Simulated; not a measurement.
## Ag(111) / 2 × (2 Au(111), 2 Ag(111)) / Ag(111): do interface resistances add?

Do coherent reflections add up in Ag(111) / 2 × (2 Au(111), 2 Ag(111)) / Ag(111)?

Method: plane-wave DFT, PBE, PAW files; ballistic transport by layer matching (Landauer), zero bias.

Most raw output is cut from this account.

### 1. The starting structure

The cell holds 14 atoms: 10 Ag and 4 Au. Its edges and angles: a = 2.889 Å, b = 2.889 Å, c = 33.016 Å, α = 87.5°, β = 92.5°, γ = 120.0°. It derives from Ag and Au. Regions: lead, 8 atoms (8 Ag); films, 6 atoms (4 Au and 2 Ag). The structure is stacked along c, and the current runs across the ab planes.

### 2. With 2 films

The film is laid into the lead at the lead's in-plane lattice, and the cell closes on the lead's own image. The mesh across the current, 28×28, is finer than the density's, because channels open and close sharply across the zone. Energies from -1 to 1 eV in steps of 0.036 eV cover the slope of the Fermi function at 300 K, so the program can form a conductance.

Input file input.yaml:

```yaml
crystal:
  lattice:
    - [2.8893797293, 0.0, 0.0]
    - [-1.4446898646, 2.5022762467, 0.0]
    - [-1.4446898646, 0.8340920822, 32.9733892549]
  atoms:
    - { symbol: Ag, position: [0.0119246091, 0.9880753909, 0.0357738274] }
    - { symbol: Ag, position: [0.3691071607, 0.6308928393, 0.1073214821] }
    - { symbol: Ag, position: [0.7262897123, 0.2737102877, 0.1788691368] }
    - { symbol: Ag, position: [0.0834722639, 0.9165277361, 0.2504167916] }
    - { symbol: Au, position: [0.4405853502, 0.5594146498, 0.3217560505] }
    - { symbol: Au, position: [0.7976289712, 0.2023710288, 0.3928869137] }
    - { symbol: Ag, position: [0.1547420575, 0.8452579425, 0.4642261726] }
    - { symbol: Ag, position: [0.5119246091, 0.4880753909, 0.5357738274] }
    - { symbol: Au, position: [0.8690376954, 0.1309623046, 0.6071130863] }
    - { symbol: Au, position: [0.2260813165, 0.7739186835, 0.6782439495] }
    - { symbol: Ag, position: [0.5831944028, 0.4168055972, 0.7495832084] }
    - { symbol: Ag, position: [0.9403769544, 0.0596230456, 0.8211308632] }
    - { symbol: Ag, position: [0.297559506, 0.702440494, 0.8926785179] }
    - { symbol: Ag, position: [0.6547420575, 0.3452579425, 0.9642261726] }
kpoints:
  mp_grid: { grid: [15, 15, 1] }
hamiltonian:
  xc: pbe
scf:
  occupations: { method: fermi_dirac, width: 0.1 }
output:
  transmission: { leads: [[0, 1]], kmesh: [28, 28], e_range: [-1.0, 1.0], de: 0.036 }
  write_potential: true
  write_density: true
  volumetric_format: npy
  elf: true
```

Started as:

```
> dft run input.yaml --threads 4 --pin off --max-ram 8192MiB --backend cpu --events-out ev --progress --plain --runs-dir out
```

It took 3.9 min on 4 threads of Intel Xeon 6975P-C (Granite Rapids), shared host; peak memory 2.1 GiB; 15 min of CPU time.

Numbers from this step:

```
free energy                                                                : -128502.8941 eV
energy at zero smearing                                                    : -128502.8323 eV
Fermi energy                                                               : 18.38 eV
cell area                                                                  : 7.230 Å²
step of the lead's potential                                               : 1.5 meV
ballistic conductance of the lead                                          : 8.43e14 S/m²
estimated errors of the lead's conductance                                 : 0, 3.7, 0 % (band edges, k-mesh, distance from neutral)
lead conductance per cell                                                  : 0.7869 G₀
conductance of the junction                                                : 7.19e14 S/m²
junction conductance per cell                                              : 0.6706 G₀
estimated errors of the junction's conductance                             : 0, 0, 4.3, 0.1, 0.1 % (energy step, band edges, k-mesh, leads' steps, distance from neutral)
area resistance that the stack adds (contact term taken off, spin by spin) : 0.2057 fΩ m²
```

Per spin. Transmission, zone mean against energy, zero at the Fermi level:

| energy (eV) | transmission, zone mean |
| --- | --- |
| -1.000 | 0.602 |
| -0.964 | 0.613 |
| -0.892 | 0.592 |
| -0.820 | 0.601 |
| -0.712 | 0.608 |
| -0.640 | 0.607 |
| -0.532 | 0.616 |
| -0.424 | 0.673 |
| -0.388 | 0.706 |
| -0.352 | 0.693 |
| -0.244 | 0.689 |
| -0.136 | 0.670 |
| -0.064 | 0.672 |
| 0.008 | 0.670 |
| 0.044 | 0.672 |
| 0.116 | 0.687 |
| 0.224 | 0.746 |
| 0.332 | 0.737 |
| 0.404 | 0.731 |
| 0.512 | 0.726 |
| 0.620 | 0.726 |
| 0.692 | 0.725 |
| 0.800 | 0.725 |
| 0.872 | 0.740 |
| 0.980 | 0.761 |

Per spin. The open channels, zone mean, lead by energy, zero at the Fermi level:

energy (eV), open channels, zone mean, lead and a bar from the least value:
```
   -1.000      0.690 
   -0.928      0.690 
   -0.856      0.690 
   -0.784      0.698 #
   -0.712      0.698 #
   -0.676      0.698 #
   -0.604      0.721 #####
   -0.532      0.767 ############
   -0.460      0.800 ##################
   -0.388      0.800 ##################
   -0.316      0.792 ################
   -0.244      0.792 ################
   -0.172      0.792 ################
   -0.100      0.792 ################
   -0.028      0.784 ###############
    0.008      0.784 ###############
    0.080      0.784 ###############
    0.152      0.846 #########################
    0.224      0.861 ############################
    0.296      0.846 #########################
    0.368      0.846 #########################
    0.440      0.838 ########################
    0.512      0.838 ########################
    0.584      0.838 ########################
    0.656      0.838 ########################
    0.692      0.838 ########################
    0.764      0.823 #####################
    0.836      0.823 #####################
    0.908      0.876 ##############################
    0.980      0.869 #############################
```

Transmission over k1 and k2. At 0.0080 eV from the Fermi level.

Values, 12 rows by 16 columns, each cell a mean:
```
0.50 0.93 0.97 0.98 0.98 0.98 0.98 0.97 0.70 0.51 0.03 0.00 0.00 0.00 0.00 0.24
0.94 0.97 0.99 0.96 0.91 0.89 0.90 0.94 0.97 0.95 0.70 0.12 0.00 0.00 0.00 0.00
1.00 0.98 0.95 0.78 0.67 0.64 0.65 0.67 0.76 0.90 0.98 0.91 0.24 0.00 0.00 0.00
0.99 0.98 0.92 0.68 0.66 0.79 0.87 0.85 0.75 0.67 0.78 0.95 0.99 0.50 0.04 0.00
0.80 0.97 0.93 0.68 0.69 0.93 0.95 0.71 0.82 0.88 0.70 0.72 0.94 0.98 0.62 0.19
0.46 0.92 0.97 0.78 0.66 0.88 0.85 0.00 0.06 0.62 0.91 0.69 0.74 0.95 0.95 0.61
0.41 0.65 0.96 0.95 0.72 0.70 0.91 0.74 0.14 0.38 0.98 0.82 0.64 0.84 0.98 0.97
0.51 0.06 0.60 0.98 0.94 0.75 0.68 0.83 0.95 0.98 0.96 0.81 0.63 0.78 0.97 0.98
0.57 0.00 0.02 0.39 0.99 0.96 0.83 0.68 0.69 0.73 0.73 0.67 0.64 0.80 0.97 0.98
0.56 0.00 0.00 0.00 0.18 0.83 0.98 0.95 0.84 0.75 0.71 0.72 0.79 0.92 0.98 0.98
0.38 0.00 0.00 0.00 0.00 0.08 0.53 0.89 0.97 0.97 0.97 0.97 0.97 0.98 0.97 0.97
0.37 0.23 0.38 0.42 0.43 0.42 0.37 0.45 0.53 0.73 0.95 0.99 0.99 0.99 0.87 0.53
```
Columns: k1 (b1) from -0.5 to 0.464; rows upwards: k2 (b2) from -0.5 to 0.464.

Open channels over k1 and k2. At 0.0080 eV from the Fermi level.

Values, 12 rows by 16 columns, each cell a mean:
```
1.00 1.00 1.00 1.00 1.00 1.00 1.00 1.00 1.00 0.76 0.04 0.00 0.00 0.00 0.00 0.24
1.00 1.00 1.00 1.00 1.00 1.00 1.00 1.00 1.00 1.00 0.73 0.12 0.00 0.00 0.00 0.00
1.00 1.00 1.00 1.00 1.00 1.00 1.00 1.00 1.00 1.00 1.00 0.92 0.24 0.00 0.00 0.00
1.00 1.00 1.00 1.00 1.00 1.00 1.00 1.00 1.00 1.00 1.00 1.00 1.00 0.51 0.04 0.00
1.00 1.00 1.00 1.00 1.00 1.00 0.96 0.71 0.84 1.00 1.00 1.00 1.00 1.00 0.73 0.29
1.00 1.00 1.00 1.00 1.00 1.00 0.86 0.00 0.06 0.63 1.00 1.00 1.00 1.00 1.00 1.00
0.94 0.90 1.00 1.00 1.00 1.00 1.00 0.76 0.14 0.39 1.00 1.00 1.00 1.00 1.00 1.00
0.57 0.08 0.63 1.00 1.00 1.00 1.00 1.00 1.00 1.00 1.00 1.00 1.00 1.00 1.00 1.00
0.57 0.00 0.02 0.39 1.00 1.00 1.00 1.00 1.00 1.00 1.00 1.00 1.00 1.00 1.00 1.00
0.57 0.00 0.00 0.00 0.18 0.84 1.00 1.00 1.00 1.00 1.00 1.00 1.00 1.00 1.00 1.00
0.57 0.00 0.00 0.00 0.00 0.08 0.63 1.00 1.00 1.00 1.00 1.00 1.00 1.00 1.00 1.00
0.94 0.49 0.43 0.43 0.43 0.43 0.51 1.00 1.00 1.00 1.00 1.00 1.00 1.00 1.00 1.00
```
Columns: k1 (b1) from -0.5 to 0.464; rows upwards: k2 (b2) from -0.5 to 0.464.

Electrostatic potential energy in the ca plane at fractional y = 0.060, with atoms of Ag and Au within 0.2 Å of it. With pseudopotentials it is smooth inside the atoms' cores, unlike the true potential.

Ten even steps from '0' (-22 eV) to '9' (21 eV), each cell a mean:
```
14899999999867899754689999999840016899889999
57999999998533689988999999999720004899999999
89999888997312489999999999999720004899999999
99999888997322589988899999999851027997668999
78999889998645799754589999999986679974336899
36899999999888998411269999999999999973124899
03799999999999997300159999999999999974225899
03799999999999998411369999999986568986558999
```
Columns run along c (16.0 Å, from fractional 0.04 to 0.53 of the cell; values clipped at the 3rd and 97th percentile), rows up along a (2.9 Å).

ELF in the ca plane at fractional y = 0.060, with atoms of Ag and Au within 0.2 Å of it. It is the smooth field of the valence electrons, not physical close to the nuclei.

Ten even steps from '0' (0.15) to '9' (0.70), each cell a mean:
```
74100000000122100234200011100146763100000000
31000000001455300000000011110258874210000000
00000010002577410000000011110257874200000000
00000110001576300001000011100146653101221000
10000000000343100134310011100023321014653000
52000000000010001478620011100001110025774100
85100000000000001589730011100001110015663000
96100000000000001478620011100023331002331000
```
Columns run along c (16.0 Å, from fractional 0.04 to 0.53 of the cell), rows up along a (2.9 Å).

Valence density in the ca plane at fractional y = 0.060, with atoms of Ag and Au within 0.2 Å of it. It is the smooth field of the valence electrons, not physical close to the nuclei.

Values in units of 1e0 e/Å³, 5 rows by 16 columns, each cell a mean:
```
2.5 0.2 0.2 0.2 1.1 0.4 0.8 0.7 0.2 0.3 0.4 4.7 2.0 0.2 0.2 0.1
0.3 0.2 0.3 0.4 4.8 1.1 0.2 0.2 0.2 0.3 0.5 6.6 2.6 0.2 0.2 0.1
0.2 0.2 0.3 0.3 2.8 0.7 0.5 0.6 0.2 0.3 0.3 1.8 0.7 0.9 1.4 0.2
1.9 0.2 0.2 0.1 0.3 0.2 4.0 4.2 0.2 0.3 0.2 0.3 0.2 2.5 3.8 0.3
6.0 0.2 0.2 0.1 0.2 0.2 4.7 4.6 0.2 0.3 0.2 0.7 0.4 1.1 1.5 0.2
```
Columns run along c (16.0 Å, from fractional 0.04 to 0.53 of the cell), rows up along a (2.9 Å).

The lead's potential steps by 1.5 meV from period to period, small in itself. The program estimates the junction's conductance to 4.3 % from the k-mesh, 0.1 % from the leads' distance from neutral and 0.1 % from their steps.

By hand: 1/G − 1/G_lead = 1/0.7186 − 1/0.8432 = 0.206 fΩ m² with G in 10¹⁵ S/m².

### 3. With 3 films, bilayers 3

The stack now holds 3 films; the k-mesh follows the cell, and the energies span -0.27 to 0.27 eV.

System of this step: Ag(111) / 3 × (2 Au(111), 2 Ag(111)) / Ag(111). The cell holds 18 atoms: 12 Ag and 6 Au. Its edges and angles: a = 2.889 Å, b = 2.889 Å, c = 42.383 Å, α = 90.0°, β = 90.0°, γ = 120.0°. It derives from Ag and Au. Regions: lead, 8 atoms (8 Ag); films, 10 atoms (6 Au and 4 Ag). The structure is stacked along c, and the current runs across the ab planes.

Input file input.yaml:

```yaml
crystal:
  lattice:
    - [2.8893797293, 0.0, 0.0]
    - [-1.4446898646, 2.5022762467, 0.0]
    - [0.0, 0.0, 42.3825778725]
  atoms:
    - { symbol: Ag, position: [0.0, 0.0, 0.0278318213] }
    - { symbol: Ag, position: [0.3333333333, 0.6666666667, 0.083495464] }
    - { symbol: Ag, position: [0.6666666667, 0.3333333333, 0.1391591067] }
    - { symbol: Ag, position: [0.0, 0.0, 0.1948227493] }
    - { symbol: Au, position: [0.3333333333, 0.6666666667, 0.2503242613] }
    - { symbol: Au, position: [0.6666666667, 0.3333333333, 0.3056636427] }
    - { symbol: Ag, position: [0.0, 0.0, 0.3611651547] }
    - { symbol: Ag, position: [0.3333333333, 0.6666666667, 0.4168287973] }
    - { symbol: Au, position: [0.6666666667, 0.3333333333, 0.4723303093] }
    - { symbol: Au, position: [0.0, 0.0, 0.5276696907] }
    - { symbol: Ag, position: [0.3333333333, 0.6666666667, 0.5831712027] }
    - { symbol: Ag, position: [0.6666666667, 0.3333333333, 0.6388348453] }
    - { symbol: Au, position: [0.0, 0.0, 0.6943363573] }
    - { symbol: Au, position: [0.3333333333, 0.6666666667, 0.7496757387] }
    - { symbol: Ag, position: [0.6666666667, 0.3333333333, 0.8051772507] }
    - { symbol: Ag, position: [0.0, 0.0, 0.8608408933] }
    - { symbol: Ag, position: [0.3333333333, 0.6666666667, 0.916504536] }
    - { symbol: Ag, position: [0.6666666667, 0.3333333333, 0.9721681787] }
kpoints:
  mp_grid: { grid: [15, 15, 1] }
hamiltonian:
  xc: pbe
scf:
  occupations: { method: fermi_dirac, width: 0.1 }
output:
  transmission:
    leads: [[0, 1]]
    kmesh: [28, 28]
    e_range: [-0.27, 0.27]
    de: 0.036
  write_potential: true
  write_density: true
  volumetric_format: npy
```

Wall time 60 s (4 threads); peak memory 2.1 GiB.

Numbers from this step:

```yaml
free_energy: -169982.7007 eV
energy_at_zero_smearing: -169982.6188 eV
fermi_energy: 18.55 eV
step_of_the_lead_s_potential: 1.6 meV
conductance_of_the_junction: 6.83e14 S/m²
junction_conductance_per_cell: 0.6378 G₀
estimated_errors_of_the_junction_s_conductance: 0.1, 0, 4.9, 0.2, 0.2 % (energy step, band edges, k-mesh, leads' steps, distance from neutral)
area_resistance_that_the_stack_adds_contact_term_taken_off_spin_by_spin: 0.2772 fΩ m²
```

Per spin. Table of transmission, zone mean by energy, zero at the Fermi level:

| energy (eV) | transmission, zone mean |
| --- | --- |
| -0.270 | 0.677 |
| -0.234 | 0.671 |
| -0.198 | 0.657 |
| -0.162 | 0.643 |
| -0.126 | 0.642 |
| -0.090 | 0.637 |
| -0.054 | 0.633 |
| -0.018 | 0.633 |
| 0.018 | 0.640 |
| 0.054 | 0.644 |
| 0.090 | 0.643 |
| 0.126 | 0.658 |
| 0.162 | 0.661 |
| 0.198 | 0.695 |
| 0.234 | 0.722 |
| 0.270 | 0.706 |

The conductance of the junction is 6.8e14 S/m², 4.9 % under the 7.2e14 S/m² of the last finished run, within the error estimates, leads' steps apart, of 4.3 and 4.9 %.

### 4. With 4 films, bilayers 4

The stack now holds 4 films; the k-mesh follows the cell, and the energies span -0.27 to 0.27 eV.

System of this step: Ag(111) / 4 × (2 Au(111), 2 Ag(111)) / Ag(111). The cell holds 22 atoms: 14 Ag and 8 Au. Its edges and angles: a = 2.889 Å, b = 2.889 Å, c = 51.819 Å, α = 91.6°, β = 88.4°, γ = 120.0°. It derives from Ag and Au. Regions: lead, 8 atoms (8 Ag); films, 14 atoms (8 Au and 6 Ag). The structure is stacked along c, and the current runs across the ab planes.

Input file input.yaml:

```yaml
crystal:
  lattice:
    - [2.8893797293, 0.0, 0.0]
    - [-1.4446898646, 2.5022762467, 0.0]
    - [1.4446898646, -0.8340920822, 51.7917664901]
  atoms:
    - { symbol: Ag, position: [0.9924081605, 0.0075918395, 0.0227755185] }
    - { symbol: Ag, position: [0.3105578148, 0.6894421852, 0.0683265555] }
    - { symbol: Ag, position: [0.6287074692, 0.3712925308, 0.1138775924] }
    - { symbol: Ag, position: [0.9468571235, 0.0531428765, 0.1594286294] }
    - { symbol: Au, position: [0.2650510032, 0.7349489968, 0.2048469905] }
    - { symbol: Au, position: [0.5832891081, 0.4167108919, 0.2501326758] }
    - { symbol: Ag, position: [0.9014829877, 0.0985170123, 0.295551037] }
    - { symbol: Ag, position: [0.219632642, 0.780367358, 0.3411020739] }
    - { symbol: Au, position: [0.5378265216, 0.4621734784, 0.3865204351] }
    - { symbol: Au, position: [0.8560646265, 0.1439353735, 0.4318061204] }
    - { symbol: Ag, position: [0.1742585062, 0.8257414938, 0.4772244815] }
    - { symbol: Ag, position: [0.4924081605, 0.5075918395, 0.5227755185] }
    - { symbol: Au, position: [0.8106020401, 0.1893979599, 0.5681938796] }
    - { symbol: Au, position: [0.128840145, 0.871159855, 0.6134795649] }
    - { symbol: Ag, position: [0.4470340246, 0.5529659754, 0.6588979261] }
    - { symbol: Ag, position: [0.765183679, 0.234816321, 0.704448963] }
    - { symbol: Au, position: [0.0833775586, 0.9166224414, 0.7498673242] }
    - { symbol: Au, position: [0.4016156635, 0.5983843365, 0.7951530095] }
    - { symbol: Ag, position: [0.7198095431, 0.2801904569, 0.8405713706] }
    - { symbol: Ag, position: [0.0379591975, 0.9620408025, 0.8861224076] }
    - { symbol: Ag, position: [0.3561088518, 0.6438911482, 0.9316734445] }
    - { symbol: Ag, position: [0.6742585062, 0.3257414938, 0.9772244815] }
kpoints:
  mp_grid: { grid: [15, 15, 1] }
hamiltonian:
  xc: pbe
scf:
  occupations: { method: fermi_dirac, width: 0.1 }
output:
  transmission:
    leads: [[0, 1]]
    kmesh: [28, 28]
    e_range: [-0.27, 0.27]
    de: 0.036
  write_potential: true
  write_density: true
  volumetric_format: npy
```

It took 3.5 min on 4 threads; peak memory 4.5 GiB; 13 min of CPU time.

This step gave:

```
free energy                                                                : -211462.5037 eV
energy at zero smearing                                                    : -211462.3996 eV
Fermi energy                                                               : 18.67 eV
step of the lead's potential                                               : 0.5 meV
ballistic conductance of the lead                                          : 8.44e14 S/m²
estimated errors of the lead's conductance                                 : 0, 3.6, 0 % (band edges, k-mesh, distance from neutral)
lead conductance per cell                                                  : 0.7873 G₀
conductance of the junction                                                : 6.71e14 S/m²
junction conductance per cell                                              : 0.6261 G₀
estimated errors of the junction's conductance                             : 0, 0.1, 5.7, 0.1, 0.5 % (energy step, band edges, k-mesh, leads' steps, distance from neutral)
area resistance that the stack adds (contact term taken off, spin by spin) : 0.3051 fΩ m²
```

Per spin. Table of transmission, zone mean by energy, zero at the Fermi level:

| energy (eV) | transmission, zone mean |
| --- | --- |
| -0.270 | 0.649 |
| -0.234 | 0.645 |
| -0.198 | 0.635 |
| -0.162 | 0.623 |
| -0.126 | 0.619 |
| -0.090 | 0.617 |
| -0.054 | 0.618 |
| -0.018 | 0.627 |
| 0.018 | 0.628 |
| 0.054 | 0.625 |
| 0.090 | 0.639 |
| 0.126 | 0.640 |
| 0.162 | 0.665 |
| 0.198 | 0.706 |
| 0.234 | 0.688 |
| 0.270 | 0.687 |

The conductance of the junction is 6.7e14 S/m², 1.8 % under the 6.8e14 S/m² of the last finished run, within the error estimates, leads' steps apart, of 4.9 and 5.7 %.

[end of part 1 of 2]

[Logs are printed without paths, hosts, clocks, repeated set-up lines and the standing remarks that a program may print on its own settings, such as how far it seeks lower states.]

[Hosts, paths, dates, database ids (printed as entryN), source tags and the programs' standing remarks are cut or masked in the printed files.]
